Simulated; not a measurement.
# Mg2C (model cell, started as antifluorite): phonon inputs changed, part 2 of 3

Wanted: the effect of changed and faulty phonon settings on Mg2C (model cell, started as antifluorite).

DFT LDA, scalar-relativistic, plane waves, PAW.

So far, highest frequency on the path or at a solved wavevector (cm⁻¹): step 2 (the dispersion) 582.

The structure was built from a prototype and need not be the compound's stable phase.

## 3. Test: spin polarisation on

The change under test: spin polarisation on. A non-magnetic cell should fall back to the same result. Against the base run the input also has no Raman tensors, no q mesh and Gaussian smearing of 0.05 eV.

input.yaml

```yaml
crystal:
  lattice:
    - [0.0, 2.6786068219, 2.6786068219]
    - [2.6786068219, 0.0, 2.6786068219]
    - [2.6786068219, 2.6786068219, 0.0]
  atoms:
    - { symbol: C, position: [0.0, 0.0, 0.0], spin: 1.0 }
    - { symbol: Mg, position: [0.25, 0.25, 0.25] }
    - { symbol: Mg, position: [0.75, 0.75, 0.75] }
kpoints:
  mp_grid: { grid: [8, 8, 8] }
hamiltonian:
  xc: lda
scf:
  occupations: { method: gaussian, width: 0.05 }
output:
  eigenvalues: true
  populations: true
magnetization:
  spin_polarized: true
phonons:
  method: dfpt
  dielectric: true
  rigid_motions: translations
```

Command:

```
dft run input.yaml --threads 4 --pin off --max-ram 7168MiB --backend cpu --events-out ev --progress --plain --runs-dir out
```

Numbers of over 12 decimals in the logs are rounded to 6 here.

Log:

```text
[...]
Crystal: 3 atoms, lattice volume = 38.438 Å³
Basis set: ecut = 420 eV, 749 PW (Γ), exchange–correlation on 54×54×54 points (8 copies of the dense FFT grid, shifted against one another)
Bands: 17, of which v1, the nominal top of the filled ones, is band 12 counted from 1 (11 counted from 0)
Symmetry: 48 space group operations
[...]
k-points: 29 of 512
[...]
Starting moments: Σ|m| = 1 μB on 1 of 3 sites
[...]
SCF 1 converged in 12 iterations: F = -4045.589338 eV  dr2 = 3.77e-12
[...]
Bands: 16, of which v1, the nominal top of the filled ones, is band 12 counted from 1 (11 counted from 0)
k-points: 95 of 512 (irreducible under 4 space group operations, time reversal used)
[...]
Stability of the state it starts from, as read at its close in the collinear treatment: not read negative (Ritz values of 1 − χ₀K, real part plus size of imaginary part, from 0.68 to 0.74, by its mixing steps under the symmetry group of the SCF that read it); its run was given moments
iter 1 solved again at ethr=1.31e-8 eV; its pass at ethr=3.10e-3 eV (dr2=3.14e-6 eV) is discarded
SCF iter   1: F=—  HF=-4045.589338 eV  |F-HF|=—  |Δ(HF+E_count)|=         —  Δρ=1.08e-7 (↑1.08e-7 ↓1.08e-7)  dr2=5.53e-12  dr2_m=0.00e0  M=0.000 μB ∫|m|=0.000 μB  β_m=0.30  ethr=1.31e-8  ⟨swp⟩=4.3  Hψ=12255  notcnv=0
eigensolver tolerance schedule: the retry pair's looser diagonalisation over-reported the residual by 568945.94 of it (diagonalisation noise at an unbounded share of the residual, at the tolerance the schedule requests for it); recorded, not acted on — ethr = c·dr2/N_el stays at c = 1.0e-1
[...]
SCF iter   2: F=—  HF=-4045.589338 eV  |F-HF|=—  |Δ(HF+E_count)|=   7.41e-8  Δρ=3.43e-8 (↑3.43e-8 ↓3.43e-8)  dr2=9.52e-13  dr2_m=0.00e0  M=0.000 μB ∫|m|=0.000 μB  β_m=0.34  ethr=1.00e-12  ⟨swp⟩=7.8  Hψ=8208  notcnv=0
SCF iter   3: F=-4045.589338 eV  HF=-4045.589338 eV  |F-HF|=9.09e-13  |Δ(HF+E_count)|=  1.36e-12  Δρ=1.38e-8 (↑1.38e-8 ↓1.38e-8)  dr2=2.08e-13  dr2_m=0.00e0  M=0.000 μB ∫|m|=0.000 μB  ethr=1.00e-12  ⟨swp⟩=3.0  Hψ=4940  notcnv=0
SCF 2 converged in 3 iterations: F = -4045.589338 eV  dr2 = 2.08e-13
[...]
Bands: 13, of which v1, the nominal top of the filled ones, is band 12 counted from 1 (11 counted from 0)
k-points: 60 of 512 (irreducible under 12 space group operations)
[...]
Eigensolver: Dense (120 Hₖ)
SCF iter   1: F=—  HF=-4045.590933 eV  |F-HF|=—  |Δ(HF+E_count)|=         —  Δρ=1.16e-4 (↑1.16e-4 ↓1.16e-4)  dr2=3.72e-6  dr2_m=1.81e-24  M=0.000 μB ∫|m|=0.000 μB  β_m=0.30  ethr=1.00e-1
[...]
SCF iter   4: F=-4045.590935 eV  HF=-4045.590935 eV  |F-HF|=8.59e-10  |Δ(HF+E_count)|=   4.52e-8  Δρ=2.46e-6 (↑2.46e-6 ↓2.46e-6)  dr2=2.69e-9  dr2_m=1.52e-27  M=0.000 μB ∫|m|=0.000 μB  ethr=9.06e-10
SCF 1 converged in 4 iterations: F = -4045.590935 eV  dr2 = 2.69e-9
[...]
SCF converged after 3 iterations
Magnetization: 0.0000 μB (12.0000 up, 12.0000 down)
Absolute magnetization: 0.0000 μB (∫|ρ↑−ρ↓|)
[...]
Per-site moments (μB) at R_I (Å): [(0.0, 0.956893), (0.0, 0.956893), (0.0, 0.956893)]
Free energy (F): -4045.589338 eV
[...]
Internal energy: -4045.589338 eV  (E = F + TS)
E sigma→0 (E₀):  -4045.589338 eV
Fermi energy:    8.226538 eV
[...]
--- Band table (eV; the first three rows and the last of 190) ---
  k-point 0 ↑: bands = [... 8 lower, -2.8906, 7.8436, 7.8436, 7.8436, 9.6456, 14.5414, 14.5414, 14.5414]
  k-point 1 ↑: bands = [... 8 lower, -2.7151, 6.7255, 7.7704, 7.7704, 10.4912, 14.4156, 14.7137, 14.7137]
  k-point 2 ↑: bands = [... 8 lower, -2.2261, 5.0558, 7.6109, 7.6109, 11.2624, 14.2399, 14.3895, 14.3895]
  k-point 94 ↓: bands = [... 8 lower, -0.6452, 4.7210, 4.7210, 5.3664, 11.1042, 14.2297, 14.9361, 14.9361]
[...]
ASR residual: 2.245e-5 → 0.000e0 eV/Å²; symmetrization residual: 4.939e-7 eV/Å²
  ASR residual per site (eV/Å²): 3.82e-6 2.25e-5 2.25e-5
  Γ frequencies (cm⁻¹): 0.00 0.00 0.00 382.58 382.58 382.58 421.17 421.17 421.17
  ε∞ (high-frequency dielectric tensor):
        8.401921     0.000000    -0.000000
        0.000000     8.401921    -0.000000
       -0.000000    -0.000000     8.401921
  ε⁰ (static dielectric tensor: ions relaxed, cell fixed):
       16.051600     0.000000    -0.000000
        0.000000    16.051600    -0.000000
       -0.000000    -0.000000    16.051600
  ε⁰ − ε∞ (ionic part):
        7.649680     0.000000    -0.000000
        0.000000     7.649680    -0.000000
       -0.000000    -0.000000     7.649680
[...]
Born effective charges Z* (e; rows j = field, columns β = displacement):
    site 0:
        -3.19511   -0.00000   -0.00000
        -0.00000   -3.19511    0.00000
         0.00000   -0.00000   -3.19511
    site 1:
         1.59755    0.00000    0.00000
         0.00000    1.59755   -0.00000
         0.00000    0.00000    1.59755
    site 2:
         1.59755   -0.00000    0.00000
         0.00000    1.59755   -0.00000
        -0.00000    0.00000    1.59755
  Z* charge neutrality: 6.355e-4 e pre-enforcement
  solved inside a basis spanned on kpoints, on 8×8×8 k-points, its susceptibility summed on 12×12×12: ε∞ is read to err by 2.5e-2, Z* by 1.2e-2 e (field_mesh: kpoints solves on kpoints); Z* is corrected for what the basis lacks
  optical modes at Γ without the LO–TO term, one row a degenerate level:
      ω (cm⁻¹)  modes    IR ((D/Å)²/amu)
        382.58      3             0.0000
        421.17      3            73.3622
  optical modes at Γ + LO–TO along q̂ = [1.0000, 0.0000, 0.0000]:
      ω (cm⁻¹)  modes    IR ((D/Å)²/amu)
        382.58      3             0.0000
        421.17      2            48.9081
        582.14      1            24.4541
  optical modes at Γ + LO–TO along q̂ = [0.0000, 1.0000, 0.0000]:
      ω (cm⁻¹)  modes    IR ((D/Å)²/amu)
        382.58      3             0.0000
        421.17      2            48.9081
        582.14      1            24.4541
  optical modes at Γ + LO–TO along q̂ = [0.0000, 0.0000, 1.0000]:
      ω (cm⁻¹)  modes    IR ((D/Å)²/amu)
        382.58      3             0.0000
        421.17      2            48.9081
        582.14      1            24.4541
--- Löwdin populations: 3 sites ---
  site symbol       q [e]    m [muB]
     0      C      6.2249     0.0000
     1     Mg      8.6907     0.0000
     2     Mg      8.6907     0.0000
  spilling = 0.016406 (of n_electrons = 24.000000)
```

It took 23 s on 4 threads of Arm Neoverse V2, shared host; peak memory 0.72 GiB; 86 s of CPU time.

This step gave:

```
gap by spin                              : 0.7658, 0.7658 eV
sum-rule residual before enforcement     : 2.25e-5 eV/Å²
miss of the charge sum rule              : 6.36e-4 e
estimated error of the dielectric tensor : 0.02510
estimated error of the Born charges      : 0.01158 e
```

Without the LO-TO term. Patterns of degenerate modes are one choice out of their space. The modes at Γ (shares of kinetic energy by element, %):

```csv
mode,frequency (cm⁻¹),symmetry,C %,Mg %
1,0.0,acoustic,20,80
2,0.0,acoustic,20,80
3,0.0,acoustic,20,80
4,382.6,T2g,0,100
5,382.6,T2g,0,100
6,382.6,T2g,0,100
7,421.2,T1u,80,20
8,421.2,T1u,80,20
9,421.2,T1u,80,20
```

Displacements in mode 4 (382.6 cm⁻¹), the largest set to 1:
```
C1   0.00  0.00  0.00
Mg2 -0.79  1.00 -0.30
Mg3  0.79 -1.00  0.30
```

Displacements in mode 7 (421.2 cm⁻¹), the largest set to 1:
```
C1   0.00  0.00  1.00
Mg2  0.00  0.00 -0.25
Mg3  0.00  0.00 -0.25
```

With spin polarisation on the modes at Γ move by less than 0.1 cm⁻¹.

The log warns of the k mesh: “the force constants stand on the 8×8×8 k-mesh, whose period is 12.02 times the interband length at k = (0.0000, 0.0000, 0.0000) (spin ↑), direct gap 1.802 eV, under 14: take them and everything formed from them as unconverged”.

## 4. Test: a typed displacement of 0.002 Å

The change under test: a typed displacement of 0.002 Å. A short step drowns in force noise and a long one picks up anharmonic terms. Against the base run the input also has finite displacements, to which this key belongs, in place of linear response, in a 2×2×2 supercell and no Raman tensors.

input.yaml

```yaml
crystal:
  lattice:
    - [0.0, 2.6786068219, 2.6786068219]
    - [2.6786068219, 0.0, 2.6786068219]
    - [2.6786068219, 2.6786068219, 0.0]
  atoms:
    - { symbol: C, position: [0.0, 0.0, 0.0] }
    - { symbol: Mg, position: [0.25, 0.25, 0.25] }
    - { symbol: Mg, position: [0.75, 0.75, 0.75] }
kpoints:
  mp_grid: { grid: [8, 8, 8] }
hamiltonian:
  xc: lda
scf:
  occupations: { method: fixed }
output:
  eigenvalues: true
phonons:
  method: fd
  dielectric: true
  rigid_motions: translations
  supercell: [2, 2, 2]
  temperatures: { t_max: 1000, t_step: 50 }
  qpath:
    path:
      - [[0.0, 0.0, 0.0], [0.5, 0.0, 0.5], [0.625, 0.25, 0.625]]
      - [[0.375, 0.375, 0.75], [0.0, 0.0, 0.0], [0.5, 0.5, 0.5], [0.5, 0.25, 0.75], [0.5, 0.0, 0.5]]
    npoints: 10
  amplitude: 0.002
```

Log:

```text
[...]
Crystal: 24 atoms, lattice volume = 307.501 Å³
Basis set: ecut = 420 eV, 5985 PW (Γ)
Bands: 120, of which v1, the nominal top of the filled ones, is band 96 counted from 1 (95 counted from 0)
Symmetry: 384 space group operations
k-points: 8 of 64
[...]
SCF iter   1: F=—  HF=-32364.714705 eV  |F-HF|=—  |Δ(HF+E_count)|=         —  Δρ=2.28e-8  dr2=1.80e-12  ethr=1.00e-12  ⟨swp⟩=3.0  Hψ=2380  notcnv=0
[...]
SCF iter   2: F=-32364.714705 eV  HF=-32364.714705 eV  |F-HF|=0.00e0  |Δ(HF+E_count)|=  3.64e-12  Δρ=9.88e-9  dr2=1.71e-13  ethr=1.00e-12  ⟨swp⟩=3.0  Hψ=1567  notcnv=0
SCF 1 converged in 2 iterations: F = -32364.714705 eV  dr2 = 1.71e-13
[...]
Crystal: 3 atoms, lattice volume = 38.438 Å³
Basis set: ecut = 420 eV, 749 PW (Γ), exchange–correlation on 54×54×54 points (8 copies of the dense FFT grid, shifted against one another)
Bands: 16, of which v1, the nominal top of the filled ones, is band 12 counted from 1 (11 counted from 0)
Symmetry: 48 space group operations
k-points: 59 of 512 (irreducible under 8 space group operations, time reversal used)
[...]
SCF iter   2: F=-4045.589338 eV  HF=-4045.589338 eV  |F-HF|=9.09e-13  |Δ(HF+E_count)|=   2.00e-9  Δρ=5.51e-8  dr2=5.25e-13  ethr=1.00e-12  ⟨swp⟩=6.1  Hψ=3585  notcnv=0
SCF 2 converged in 2 iterations: F = -4045.589338 eV  dr2 = 5.25e-13
[...]
Bands: 13, of which v1, the nominal top of the filled ones, is band 12 counted from 1 (11 counted from 0)
k-points: 60 of 512 (irreducible under 12 space group operations)
[...]
Eigensolver: Dense (60 Hₖ)
SCF iter   1: F=—  HF=-4045.590935 eV  |F-HF|=—  |Δ(HF+E_count)|=         —  Δρ=2.28e-4  dr2=3.65e-6  ethr=1.00e-1
[...]
SCF iter   4: F=-4045.590936 eV  HF=-4045.590936 eV  |F-HF|=6.68e-10  |Δ(HF+E_count)|=   1.04e-7  Δρ=4.34e-6  dr2=2.13e-9  ethr=1.78e-9
SCF 1 converged in 4 iterations: F = -4045.590936 eV  dr2 = 2.13e-9
[...]
Symmetry: 8 space group operations
k-points: 13 of 64 (time reversal used)
[...]
SCF iter   8: F=-32364.714687 eV  HF=-32364.714687 eV  |F-HF|=0.00e0  |Δ(HF+E_count)|=    0.00e0  Δρ=7.46e-9  dr2=1.94e-13  ethr=1.00e-12  ⟨swp⟩=4.8  Hψ=4568  notcnv=0
SCF 2 converged in 8 iterations: F = -32364.714687 eV  dr2 = 1.94e-13
Symmetry: 2 space group operations
k-points: 24 of 64 (time reversal used)
[...]
SCF iter   8: F=-32364.714687 eV  HF=-32364.714687 eV  |F-HF|=0.00e0  |Δ(HF+E_count)|=  1.09e-11  Δρ=6.62e-9  dr2=1.08e-13  ethr=1.00e-12  ⟨swp⟩=5.0  Hψ=9978  notcnv=0
SCF 3 converged in 8 iterations: F = -32364.714687 eV  dr2 = 1.08e-13
[...]
SCF converged after 2 iterations
Free energy (F): -32364.714705 eV
[...]
Internal energy: -32364.714705 eV  (E = F + TS)
E sigma→0 (E₀):  -32364.714705 eV
Fermi energy:    7.843627 eV
[...]
--- Band table (eV; the first three rows and the last of 8) ---
  k-point 0: bands = [... 92 lower, 7.4194, 7.8436, 7.8436, 7.8436, 8.6094, 8.6094, 8.6094, 9.6456, ... 20 higher]
  k-point 1: bands = [... 92 lower, 7.4719, 7.4719, 7.7704, 7.7704, 9.3039, 9.3039, 9.3039, 10.4912, ... 20 higher]
  k-point 2: bands = [... 92 lower, 7.6109, 7.6109, 7.6109, 7.6109, 10.5109, 10.5109, 10.5109, 10.5109, ... 20 higher]
  k-point 7: bands = [... 92 lower, 7.2789, 7.2789, 7.2789, 7.2789, 11.2508, 11.2508, 11.2508, 11.2508, ... 20 higher]
--- Phonons: 2 displaced members + reference (amplitude 0.002 Å, Σ member SCF iterations 16) ---
  symmetry images taken by strict's conditions (phonons.symmetry_images: auto; settled by a core's charge or kinetic-energy density on sites where symmetry forbids the force that would show it, while other sites can bear one)
  ASR residual: 4.001e-5 → 0.000e0 eV/Å²; symmetrization residual: 7.324e-6 eV/Å²
  largest component of a force at the reference: 4.6e-17 eV/Å
  ASR residual per site (eV/Å²): 4.00e-5 1.03e-5 1.03e-5
  Γ frequencies (cm⁻¹): 0.00 0.00 0.00 382.58 382.58 382.58 421.17 421.17 421.17
  Unit cell's response to a homogeneous field: 3 representative field directions (Σ response iterations 12)
  ε∞ (high-frequency dielectric tensor):
        8.402048    -0.000000    -0.000000
       -0.000000     8.402048     0.000000
       -0.000000     0.000000     8.402048
  ε⁰ (static dielectric tensor: ions relaxed, cell fixed):
       16.050048     0.000000    -0.000000
        0.000000    16.050048     0.000000
       -0.000000     0.000000    16.050048
  ε⁰ − ε∞ (ionic part):
        7.648000     0.000000    -0.000000
        0.000000     7.648000     0.000000
       -0.000000     0.000000     7.648000
[...]
Born effective charges Z* (e; rows j = field, columns β = displacement):
    site 0:
        -3.19477   -0.00000   -0.00000
        -0.00000   -3.19477    0.00000
        -0.00000   -0.00000   -3.19477
    site 1:
         1.59739   -0.00000    0.00000
         0.00000    1.59739    0.00000
         0.00000   -0.00000    1.59739
    site 2:
         1.59739    0.00000   -0.00000
         0.00000    1.59739   -0.00000
         0.00000    0.00000    1.59739
  Z* charge neutrality: 7.262e-4 e pre-enforcement
  solved inside a basis spanned on the 8×8×8 k-mesh, on 8×8×8 k-points, its susceptibility summed on 12×12×12: ε∞ is read to err by 2.5e-2, Z* by 1.2e-2 e; Z* is corrected for what the basis lacks
  optical modes at Γ without the LO–TO term, one row a degenerate level:
      ω (cm⁻¹)  modes    IR ((D/Å)²/amu)
        382.58      3             0.0000
        421.17      3            73.3468
  optical modes at Γ + LO–TO along q̂ = [1.0000, 0.0000, 0.0000]:
      ω (cm⁻¹)  modes    IR ((D/Å)²/amu)
        382.58      3             0.0000
        421.17      2            48.8979
        582.11      1            24.4489
  optical modes at Γ + LO–TO along q̂ = [0.0000, 1.0000, 0.0000]:
      ω (cm⁻¹)  modes    IR ((D/Å)²/amu)
        382.58      3             0.0000
        421.17      2            48.8979
        582.11      1            24.4489
  optical modes at Γ + LO–TO along q̂ = [0.0000, 0.0000, 1.0000]:
      ω (cm⁻¹)  modes    IR ((D/Å)²/amu)
        382.58      3             0.0000
        421.17      2            48.8979
        582.11      1            24.4489
[...]
```

Elapsed: 34 s, on 4 threads; peak memory 1.3 GiB; 2.2 min of CPU time.

Numbers from this step:

```yaml
atoms_in_the_supercell: 24
sum_rule_residual_before_enforcement: 4.00e-5 eV/Å²
miss_of_the_charge_sum_rule: 7.26e-4 e
estimated_error_of_the_born_charges: 0.01162 e
mean_frequency: 344.7 cm⁻¹
debye_temperature_second_moment: 679 K
logarithmic_mean_frequency: 317.1 cm⁻¹
zero_point_energy_per_atom: 64.11 meV
heat_capacity_at_300_k: 19.66 J/(mol atoms K)
vibrational_entropy_at_300_k: 17.38 J/(mol atoms K)
```

Without the LO-TO term. Patterns of degenerate modes are one choice out of their space. The modes at Γ (shares of kinetic energy by element, %):

```csv
mode,frequency (cm⁻¹),symmetry,C %,Mg %
1,0.0,acoustic,20,80
2,0.0,acoustic,20,80
3,0.0,acoustic,20,80
4,382.6,T2g,0,100
5,382.6,T2g,0,100
6,382.6,T2g,0,100
7,421.2,T1u,80,20
8,421.2,T1u,80,20
9,421.2,T1u,80,20
```

With finite displacements and a typed displacement of 0.002 Å in place of linear response, the modes at Γ move by less than 0.1 cm⁻¹.

[end of part 2 of 3]

[Logs are printed without paths, hosts, clocks, repeated set-up lines and the standing remarks that a program may print on its own settings, such as how far it seeks lower states.]

[Hosts, paths, dates, database ids (printed as entryN), source tags and the programs' standing remarks are cut or masked in the printed files.]
